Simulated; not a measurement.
Computed results, one entry a study.

KCl (Fm-3m):Al_K (+2), local modes and isotope shifts. The cell holds 64 atoms: 31 K, 32 Cl and 1 Al. Cell: a = 12.757 Å, b = 12.757 Å, c = 12.757 Å, α = 90.0°, β = 90.0°, γ = 90.0°. It derives from KCl (space group Fm-3m). Nearest the centre at fractional (0.500, 0.500, 0.500): Al57 at 0.01 Å, Cl61 at 2.38 Å, Cl31 at 2.39 Å, Cl46 at 2.39 Å, Cl62 at 2.39 Å, Cl63 at 2.39 Å, Cl53 at 2.39 Å, K27 at 4.54 Å. The cell carries charge +2. The calculation used plane-wave PAW DFT, PBE; finite-displacement force constants among the atoms nearest to a defect, the others at rest; PAW set soft_1, with cutoff 420 eV, 1×1×1 k-mesh, smearing width 0.01 eV, host energy dense -1310.61 eV/atom, host miss at planned k 0.00363978 eV/atom, planned k 1x1x1 Gamma-centred, sites displaced 7, PAW set soft 1, cell from the host's, relaxed in a run of its own. The atoms displaced is 7. The highest modes are 299 (3 modes), 250, 196 (3 modes), 170 (3 modes) cm⁻¹ and the highest mode lies on are Al57, share 0.84. It took 1 run, 12 min in all on 4 threads of Arm Neoverse V1, shared host (the runs of this entry). The highest mode among the displaced atoms lies at 299 cm⁻¹, with a share of 0.84 on Al57. More than 3 % above the host's highest zone-centre mode (197 cm⁻¹, from a linear-response run of the host's unit cell, which may be at another functional or a lower cutoff, so it is good to some per cent) lie 299 cm⁻¹ (3 modes, Al57), 250 cm⁻¹ (6 Cl atoms). A mode above the host's spectrum can't spread into the crystal, and holding atoms can only lower the highest mode, so that one is local unless the host has higher modes off the zone centre. The cell carries charge +2 in a uniform background. One k-point samples the zone, so gaps and level spacings can miss the band edges. Limits: harmonic modes at zero temperature, the far atoms held, one cell of 64 atoms sampled at the zone centre, and PBE's own bond lengths, which move frequencies by a few per cent.

[Hosts, paths, dates, database ids (printed as entryN), source tags and the programs' standing remarks are cut or masked in the printed files.]
